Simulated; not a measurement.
# NiSi2/Si/NiSi2: the effect of an inserted layer, part 5 of 7

The clean NiSi2/Si/NiSi2 junction against two with a changed interface. Both electrodes are NiSi2 fluorite(111); the barrier is Si diamond(111) (whole bilayers). In the first transport cell, after relaxation, the nearest pair of electrode and barrier is Si–Si at 2.36 Å, along the normal, at the lower face and Si–Si at 2.36 Å, along the normal, at the upper one. Added layers are forced onto the same net, whatever their own spacing. All share a net of side 3.854 Å, which strains the lower electrode by +0.4 % and the barrier by -0.4 %, against typed lattice constants near PBE's. The first steps treat the bulk electrodes alone.

PBE DFT, plane waves, PAW files (the session's first sound run).

So far, transmission at the Fermi level (a spin, zone mean): step 4 (transmission over a wide range of energy, inserted clean, atomic planes in the …) 0.0942; step 5 (conductance on a fine mesh, inserted clean, atomic planes in the barrier 6) 0.125.

### 7. Transmission over a wide range of energy, inserted 1 monolayer of La at the left face, gap between the electrodes 14.56 Å

This step: PBE DFT, plane waves, PAW files; ballistic transmission by layer matching between semi-infinite leads.

System of this step: NiSi2/1 monolayer of La/Si/NiSi2. The cell holds 57 atoms: 40 Si, 16 Ni and 1 La. Its edges and angles: a = 3.854 Å, b = 3.854 Å, c = 78.939 Å, α = 90.0°, β = 90.0°, γ = 120.0°. Regions: left electrode, 25 atoms (17 Si and 8 Ni); barrier, 7 atoms (1 La and 6 Si); right electrode, 25 atoms (17 Si and 8 Ni). Vacuum lies along c.

A wide window again for the changed junction, to set beside the clean one.

input.yaml

```yaml
crystal:
  lattice:
    - [3.854, 0.0, 0.0]
    - [-1.927, 3.3376619062, 0.0]
    - [0.0, 0.0, 78.9387701907]
  atoms:
    - { symbol: Si, position: [0.0, 0.0, 0.0886763245] }
    - { symbol: Si, position: [0.66666667, 0.33333333, 0.1085134482] }
    - { symbol: Ni, position: [0.0, 0.0, 0.1185759876] }
    - { symbol: Si, position: [0.33333333, 0.66666667, 0.128638527] }
    - { symbol: Si, position: [0.0, 0.0, 0.1484756507] }
    - { symbol: Ni, position: [0.33333333, 0.66666667, 0.1585381901] }
    - { symbol: Si, position: [0.66666667, 0.33333333, 0.1686007295] }
    - { symbol: Si, position: [0.33333333, 0.66666667, 0.1884378532] }
    - { symbol: Ni, position: [0.66666667, 0.33333333, 0.1985003926] }
    - { symbol: Si, position: [0.0, 0.0, 0.208562932] }
    - { symbol: Si, position: [0.66666667, 0.33333333, 0.2284000557] }
    - { symbol: Ni, position: [0.0, 0.0, 0.2384625951] }
    - { symbol: Si, position: [0.33333333, 0.66666667, 0.2485251345] }
    - { symbol: Si, position: [0.0, 0.0, 0.2683622582] }
    - { symbol: Ni, position: [0.33333333, 0.66666667, 0.2784247976] }
    - { symbol: Si, position: [0.66666667, 0.33333333, 0.288487337] }
    - { symbol: Si, position: [0.33333333, 0.66666667, 0.3083244607] }
    - { symbol: Ni, position: [0.66666667, 0.33333333, 0.3183870001] }
    - { symbol: Si, position: [0.0, 0.0, 0.3284495395] }
    - { symbol: Si, position: [0.66666667, 0.33333333, 0.3482866632] }
    - { symbol: Ni, position: [0.0, 0.0, 0.3583492026] }
    - { symbol: Si, position: [0.33333333, 0.66666667, 0.368411742] }
    - { symbol: Si, position: [0.0, 0.0, 0.3882488658] }
    - { symbol: Ni, position: [0.33333333, 0.66666667, 0.3983114052] }
    - { symbol: Si, position: [0.66666667, 0.33333333, 0.4065366199] }
    - { symbol: La, position: [0.0, 0.0, 0.4312123386] }
    - { symbol: Si, position: [0.0, 0.0, 0.4704774694] }
    - { symbol: Si, position: [0.33333333, 0.66666667, 0.4806802796] }
    - { symbol: Si, position: [0.33333333, 0.66666667, 0.5108704964] }
    - { symbol: Si, position: [0.66666667, 0.33333333, 0.520872704] }
    - { symbol: Si, position: [0.66666667, 0.33333333, 0.5510321849] }
    - { symbol: Si, position: [0.0, 0.0, 0.5609771827] }
    - { symbol: Si, position: [0.0, 0.0, 0.5909223182] }
    - { symbol: Ni, position: [0.33333333, 0.66666667, 0.6016885948] }
    - { symbol: Si, position: [0.66666667, 0.33333333, 0.6117511342] }
    - { symbol: Si, position: [0.33333333, 0.66666667, 0.631588258] }
    - { symbol: Ni, position: [0.66666667, 0.33333333, 0.6416507974] }
    - { symbol: Si, position: [0.0, 0.0, 0.6517133368] }
    - { symbol: Si, position: [0.66666667, 0.33333333, 0.6715504605] }
    - { symbol: Ni, position: [0.0, 0.0, 0.6816129999] }
    - { symbol: Si, position: [0.33333333, 0.66666667, 0.6916755393] }
    - { symbol: Si, position: [0.0, 0.0, 0.711512663] }
    - { symbol: Ni, position: [0.33333333, 0.66666667, 0.7215752024] }
    - { symbol: Si, position: [0.66666667, 0.33333333, 0.7316377418] }
    - { symbol: Si, position: [0.33333333, 0.66666667, 0.7514748655] }
    - { symbol: Ni, position: [0.66666667, 0.33333333, 0.7615374049] }
    - { symbol: Si, position: [0.0, 0.0, 0.7715999443] }
    - { symbol: Si, position: [0.66666667, 0.33333333, 0.791437068] }
    - { symbol: Ni, position: [0.0, 0.0, 0.8014996074] }
    - { symbol: Si, position: [0.33333333, 0.66666667, 0.8115621468] }
    - { symbol: Si, position: [0.0, 0.0, 0.8313992705] }
    - { symbol: Ni, position: [0.33333333, 0.66666667, 0.8414618099] }
    - { symbol: Si, position: [0.66666667, 0.33333333, 0.8515243493] }
    - { symbol: Si, position: [0.33333333, 0.66666667, 0.871361473] }
    - { symbol: Ni, position: [0.66666667, 0.33333333, 0.8814240124] }
    - { symbol: Si, position: [0.0, 0.0, 0.8914865518] }
    - { symbol: Si, position: [0.66666667, 0.33333333, 0.9113236755] }
kpoints:
  mp_grid: { grid: [8, 8, 1] }
scf:
  occupations: { method: fermi_dirac, width: 0.1 }
  max_iter: 150
hamiltonian:
  xc: pbe
output:
  transmission:
    kmesh: [12, 12]
    e_range: [-3, 3]
    de: 0.1
    leads: [[10, 13], [43, 46]]
  dos: { projected: true, e_range: [-6, 5], de: 0.05 }
  write_potential: true
  write_density: true
  volumetric_format: npy
  elf: true
```

The run is started by

```console
dft run input.yaml --threads 8 --pin off --max-ram 24576MiB --backend cpu --events-out ev --progress --plain --runs-dir out
```

Numbers of over 12 decimals in the logs are rounded to 6 here.

The log of the run:

```text
La: projections on atomic orbitals take those of the free atom [Kr 4d10] 4f0 5s2 5p6 5d1 6s2, of charge +0.00 (hamiltonian.pseudopotentials.projection_atoms); the dataset's partial waves leave at most 1.9e-5 of an orbital's norm unspanned inside its sphere
[...]
Crystal: 57 atoms, lattice volume = 1015.417 Å³
Basis set: ecut = 420 eV, 19931 PW (Γ)
Bands: 287, of which v1, the nominal top of the filled ones, is band 230 counted from 1 (229 counted from 0)
Symmetry: 6 space group operations
[...]
k-points: 10 of 64 (time reversal used)
[...]
SCF iter   1: F=—  HF=-125133.355610 eV  |F-HF|=—  |Δ(HF+E_count)|=         —  Δρ=1.38e-2  dr2=5.09e1  ethr=1.77e-3  ⟨swp⟩=8.6  Hψ=14332  notcnv=0  defer=40
[...]
SCF iter  12: F=-125132.882608 eV  HF=-125132.882608 eV  |F-HF|=1.77e-8  |Δ(HF+E_count)|=   3.16e-8  Δρ=1.37e-6  dr2=3.20e-8  ethr=2.18e-11  ⟨swp⟩=16.9  Hψ=10127  notcnv=0
SCF 1 converged in 12 iterations: F = -125132.882608 eV  dr2 = 3.20e-8
[...]
transmission: 173 of 1691 steps passed
transmission: 339 of 1691 steps passed
[...]
transmission: 1691 of 1691 steps passed
[...]
SCF converged after 12 iterations
Free energy (F): -125132.882608 eV
[...]
Internal energy: -125132.332132 eV  (E = F + TS)
E sigma→0 (E₀):  -125132.607370 eV
Entropy (-TS):   -0.550476 eV (-9.657 meV/atom)
Fermi energy:    8.695323 eV
[...]
--- Band table (eV; the first three rows and the last of 10) ---
  k-point 0: bands = [... 226 lower, 9.4968, 9.6922, 9.7182, 9.8339, 9.8713, 9.8713, 9.9118, 9.9118, ... 53 higher]
  k-point 1: bands = [... 226 lower, 9.2428, 9.3075, 9.3792, 9.4279, 9.4912, 9.5079, 9.5444, 9.5587, ... 53 higher]
  k-point 2: bands = [... 226 lower, 8.4920, 8.6144, 8.6268, 8.6491, 8.7368, 8.7711, 8.8145, 8.9538, ... 53 higher]
  k-point 9: bands = [... 226 lower, 7.3969, 7.3991, 7.7375, 8.0055, 8.1285, 8.1309, 9.0768, 9.0995, ... 53 higher]
--- Transmission ---
  basis      : 121 plane waves across, 89 finite elements along
  points     : 19, standing for a mesh of 12 x 12
[...]
channels       : 1.076389e0 a spin
[...]
slowest decay  : 0.0306 /Å at (0.3333, 0.1667)
[...]
channels       : 1.076389e0 a spin
[...]
slowest decay  : 0.0234 /Å at (0.3333, 0.1667)
  junction   : crystal 0 to crystal 1, 20.40 to 58.54 Å
    transmission   : 9.407489e-2 a spin
[...]
```

Run time: 3.7 min. Hardware: 8 threads of Arm Neoverse V2, shared host; peak memory 10 GiB; 28 min of CPU time.

Numbers from this step:

| Quantity | Value |
| --- | --- |
| free energy | -125132.8826 eV |
| Fermi energy | 8.695 eV |
| transmission at the Fermi level (a spin, zone mean) | 0.09407 |
| channels of the lower lead | 1.076 |
| channels of the upper lead | 1.076 |
| potential step in the lower lead | 7.7 meV |
| potential step in the upper lead | 11.5 meV |

One spin. The transmission, zone mean by energy, zero at the Fermi level:

```
energy (eV)  transmission, zone mean
      -3.00                   0.0563
      -2.90                    0.142
      -2.70                    0.104
      -2.40                   0.0901
      -2.10                    0.187
      -1.90                   0.0992
      -1.60                    0.110
      -1.30                   0.0512
      -1.00                   0.0641
      -0.70                   0.0740
      -0.50                    0.129
      -0.40                   0.0946
      -0.10                   0.0710
       0.00                   0.0941
       0.10                   0.0511
       0.40                   0.0636
       0.70                   0.0531
       1.00                   0.0752
       1.30                   0.0907
       1.50                    0.226
       1.60                    0.135
       1.90                    0.132
       2.10                    0.510
       2.40                    0.299
       2.70                    0.512
       3.00                    0.608
```

One spin. The open channels, zone mean by energy, zero at the Fermi level:

```
energy (eV)  lower lead  upper lead
      -3.00        1.11        1.11
      -2.70        1.51        1.51
      -2.40        1.76        1.76
      -2.10        1.80        1.80
      -1.90        1.84        1.84
      -1.60        1.72        1.72
      -1.30        1.40        1.40
      -1.00        1.02        1.02
      -0.70       0.979       0.979
      -0.40       0.681       0.681
      -0.10        1.12        1.12
       0.00        1.08        1.08
       0.10        1.24        1.20
       0.40        1.41        1.37
       0.70        1.67        1.67
       1.00        2.05        2.05
       1.30        1.59        1.59
       1.60        1.03       0.986
       1.90       0.701       0.701
       2.10        2.49        2.49
       2.40        2.93        2.93
       2.70        3.12        3.12
       3.00        2.71        2.71
```

Transmission over k1 and k2. At 0.0000 eV from the Fermi level; zeros and values more than six decades under the largest are shown at that floor.

log10 of the mean of each cell; the least values stand at a floor. Values, 12 rows by 12 columns:
```
-3.0 -2.4 -2.5 -5.9 -5.9 -2.5 -2.4 -3.0 -4.8 -5.9 -5.9 -4.8
-5.9 -2.5 -1.2 -1.5 -2.1 -1.5 -1.2 -2.5 -5.9 -5.9 -5.9 -5.9
-5.9 -5.9 -1.5 -1.2 -1.2 -1.2 -1.2 -1.5 -5.9 -5.9 -5.9 -5.9
-5.9 -5.9 -2.1 -1.2 -0.6  0.0 -0.6 -1.2 -2.1 -5.9 -5.9 -4.8
-3.0 -2.5 -1.5 -1.2  0.0 -0.3 -0.3  0.0 -1.2 -1.5 -2.5 -3.0
-3.5 -2.4 -1.2 -1.2 -0.6 -0.3  0.1 -0.3 -0.6 -1.2 -1.2 -2.4
-3.0 -3.0 -2.5 -1.5 -1.2  0.0 -0.3 -0.3  0.0 -1.2 -1.5 -2.5
-5.9 -4.8 -5.9 -5.9 -2.1 -1.2 -0.6  0.0 -0.6 -1.2 -2.1 -5.9
-5.9 -5.9 -5.9 -5.9 -5.9 -1.5 -1.2 -1.2 -1.2 -1.2 -1.5 -5.9
-5.9 -5.9 -5.9 -5.9 -5.9 -2.5 -1.2 -1.5 -2.1 -1.5 -1.2 -2.5
-3.0 -4.8 -5.9 -5.9 -4.8 -3.0 -2.4 -2.5 -5.9 -5.9 -2.5 -2.4
-3.5 -3.0 -5.9 -5.9 -5.9 -3.0 -3.5 -3.0 -5.9 -5.9 -5.9 -3.0
```
Columns: k1 (b1) from -0.5 to 0.417; rows upwards: k2 (b2) from -0.5 to 0.417.

Open channels of the lower lead over k1 and k2. At 0.0000 eV from the Fermi level.

Values, 12 rows by 12 columns:
```
1.00 1.00 1.00 0.00 0.00 1.00 1.00 1.00 1.00 0.00 0.00 1.00
0.00 1.00 1.00 2.00 1.00 2.00 1.00 1.00 0.00 0.00 0.00 0.00
0.00 0.00 2.00 3.00 2.00 2.00 3.00 2.00 0.00 0.00 0.00 0.00
0.00 0.00 1.00 2.00 3.00 1.00 3.00 2.00 1.00 0.00 0.00 1.00
1.00 1.00 2.00 2.00 1.00 2.00 2.00 1.00 2.00 2.00 1.00 1.00
1.00 1.00 1.00 3.00 3.00 2.00 2.00 2.00 3.00 3.00 1.00 1.00
1.00 1.00 1.00 2.00 2.00 1.00 2.00 2.00 1.00 2.00 2.00 1.00
0.00 1.00 0.00 0.00 1.00 2.00 3.00 1.00 3.00 2.00 1.00 0.00
0.00 0.00 0.00 0.00 0.00 2.00 3.00 2.00 2.00 3.00 2.00 0.00
0.00 0.00 0.00 0.00 0.00 1.00 1.00 2.00 1.00 2.00 1.00 1.00
1.00 1.00 0.00 0.00 1.00 1.00 1.00 1.00 0.00 0.00 1.00 1.00
1.00 1.00 0.00 0.00 0.00 1.00 1.00 1.00 0.00 0.00 0.00 1.00
```
Columns: k1 (b1) from -0.5 to 0.417; rows upwards: k2 (b2) from -0.5 to 0.417.

Projected DOS an atom over height of the atomic layer and energy from the Fermi level. Layers: Si Si Ni Si Si Ni Si Si Ni Si Si Ni Si Si Ni Si Si Ni Si Si Ni Si Si Ni Si La Si Si Si Si Si Si Si Ni Si Si Ni Si Si Ni Si Si Ni Si Si Ni Si Si Ni Si Si Ni Si Si Ni Si Si; projections on atoms miss part of the total, and the computed bands can run out at the top of the range; a column is the mean of 4 neighbouring layers, the last of those left over.

Values in states/eV, 22 rows by 15 columns, each cell a mean:
```
0.41 0.43 0.33 0.41 0.40 0.36 0.88 0.57 0.46 0.37 0.39 0.39 0.32 0.39 0.61
0.47 0.47 0.42 0.43 0.41 0.35 0.90 0.62 0.46 0.43 0.46 0.47 0.43 0.43 0.69
0.40 0.45 0.48 0.52 0.51 0.40 3.30 0.44 0.36 0.42 0.54 0.50 0.45 0.35 0.55
0.47 0.30 0.24 0.27 0.32 0.36 3.99 0.30 0.33 0.21 0.22 0.25 0.27 0.37 0.78
0.55 0.39 0.32 0.34 0.35 0.33 1.27 0.21 0.40 0.36 0.38 0.37 0.34 0.44 0.86
0.34 0.42 0.41 0.47 0.42 0.36 0.83 0.13 0.36 0.43 0.48 0.48 0.40 0.35 0.43
0.38 0.36 0.38 0.38 0.41 0.43 0.75 0.06 0.25 0.36 0.37 0.37 0.37 0.32 0.58
0.31 0.28 0.29 0.27 0.27 0.27 0.34 0.10 0.24 0.28 0.27 0.26 0.29 0.23 0.51
0.29 0.16 0.19 0.20 0.19 0.14 0.51 0.24 0.32 0.20 0.19 0.19 0.17 0.19 0.54
0.26 0.18 0.18 0.17 0.18 0.17 0.72 0.32 0.47 0.22 0.19 0.19 0.18 0.22 0.40
0.63 0.38 0.31 0.29 0.28 0.30 0.51 0.37 0.48 0.29 0.29 0.30 0.35 0.46 1.16
0.70 0.41 0.44 0.42 0.41 0.49 0.61 0.48 0.76 0.48 0.43 0.40 0.44 0.58 0.86
0.80 0.59 0.81 0.62 0.62 0.80 0.71 0.78 0.98 0.75 0.60 0.63 0.78 0.71 0.73
0.65 0.59 0.94 0.64 0.64 0.92 0.52 0.69 1.55 0.97 0.64 0.63 0.91 0.61 0.45
1.22 0.94 1.62 0.90 0.85 1.47 0.49 0.66 1.20 1.80 0.88 0.89 1.65 1.13 0.56
1.37 1.64 3.04 1.64 1.65 3.08 0.49 0.65 0.73 2.83 1.64 1.64 3.04 1.32 0.41
0.82 0.77 1.19 0.72 0.77 1.59 0.38 0.49 0.56 1.22 0.78 0.77 1.25 0.85 0.23
0.67 0.66 0.95 0.71 0.69 0.90 0.26 0.28 0.79 0.95 0.63 0.65 0.90 0.69 0.18
0.78 0.96 1.24 0.92 0.90 0.92 0.30 0.23 0.70 1.33 0.97 0.95 1.24 0.91 0.18
0.52 0.90 1.11 0.97 0.95 1.14 0.23 0.11 0.42 1.02 0.94 0.94 1.12 0.65 0.18
0.31 0.49 0.52 0.46 0.50 0.54 0.26 0.22 0.29 0.49 0.50 0.49 0.52 0.40 0.18
0.28 0.34 0.32 0.34 0.34 0.35 0.29 0.30 0.25 0.32 0.33 0.33 0.31 0.31 0.21
```
Columns: height of the atomic layer (Å) from 8.77 to 71.9 (not evenly spaced); rows upwards: energy from the Fermi level (eV) from -6 to 3.2.

Electrostatic potential energy in the ca plane at fractional y = 0.000, with atoms of Si and Ni and La within 0.2 Å of it. With pseudopotentials it is smooth inside the atoms' cores, unlike the true potential.

Ten even steps from '0' (-50 eV) to '9' (12 eV), each cell a mean:
```
72003784001687200379986234248997200489999999
86447897535898644789997422368998645799999999
98888999888999888899998766789999988999999999
99999999999999999988999988899999999999999999
89999988898889999888899999999999999889999988
89999988999899999988899999999999999999999988
99999999999999999999999888889999999999999999
88778998777998877899998644578999877899999999
74125886212787411589986322258997412689999999
61002783000586100379985246237996100389999999
```
Columns run along c (16.0 Å, from fractional 0.32 to 0.52 of the cell; values clipped at the 3rd and 97th percentile), rows up along a (3.9 Å). Atoms in or near the plane, at fractional coordinates: Si at (0.33, 0.00), Ni at (0.36, 0.00), Si at (0.39, 0.00), La at (0.43, 0.00), Si at (0.47, 0.00).

ELF in the ca plane at fractional y = 0.000, with atoms of Si and Ni and La within 0.2 Å of it. It is the smooth field of the valence electrons, not physical close to the nuclei.

Values, 6 rows by 16 columns, each cell a mean:
```
0.00 0.00 0.00 0.19 0.81 0.94 0.57 0.44 0.36 0.33 0.53 0.48 0.24 0.05 0.33 0.44
0.00 0.00 0.00 0.05 0.44 0.79 0.64 0.48 0.32 0.40 0.51 0.59 0.41 0.27 0.45 0.60
0.00 0.00 0.00 0.00 0.04 0.19 0.31 0.46 0.56 0.48 0.30 0.33 0.58 0.59 0.53 0.31
0.00 0.00 0.00 0.01 0.11 0.34 0.40 0.48 0.53 0.48 0.35 0.39 0.54 0.52 0.51 0.38
0.00 0.00 0.00 0.08 0.60 0.88 0.68 0.46 0.25 0.35 0.56 0.63 0.35 0.17 0.41 0.63
0.00 0.00 0.01 0.22 0.85 0.93 0.55 0.45 0.45 0.34 0.53 0.40 0.21 0.03 0.30 0.38
```
Columns run along c (16.0 Å, from fractional 0.01 to 0.21 of the cell), rows up along a (3.9 Å). Atoms in or near the plane, at fractional coordinates: Si at (0.09, 0.00), Ni at (0.12, 0.00), Si at (0.15, 0.00), Si at (0.21, 0.00).

Valence density in the ca plane at fractional y = 0.000, with atoms of Si and Ni and La within 0.2 Å of it. It is the smooth field of the valence electrons, not physical close to the nuclei.

Values in e/Å³, 6 rows by 16 columns, each cell a mean:
```
 0  0  0  0  0  0  0  0  0  0  0  0  0  0  7  5
 0  0  0  0  0  0  0  0  0  0  0  0  0  0  0  0
 0  0  0  0  0  0  0  0  0  0  0  0  0  0  0  0
 0  0  0  0  0  0  0  0  0  0  0  0  0  0  0  0
 0  0  0  0  0  0  0  0  0  0  0  0  0  0  1  1
 0  0  0  0  0  0  0  0  0  0  0  0  0  0 13 10
```
Columns run along c (16.0 Å, from fractional 0.49 to 0.70 of the cell), rows up along a (3.9 Å). Atoms in or near the plane, at fractional coordinates: Si at (0.56, 0.00), Si at (0.59, 0.00), Si at (0.65, 0.00), Ni at (0.68, 0.00).

At the Fermi level the transmission is 0.094, as a zone mean for one spin on this coarse mesh. In the worse lead the potential repeats within 12 meV, which the program lets pass.

(Part 5 of 7 ends here.)

[Logs are printed without paths, hosts, clocks, repeated set-up lines and the standing remarks that a program may print on its own settings, such as how far it seeks lower states.]

[Hosts, paths, dates, database ids (printed as entryN), source tags and the programs' standing remarks are cut or masked in the printed files.]
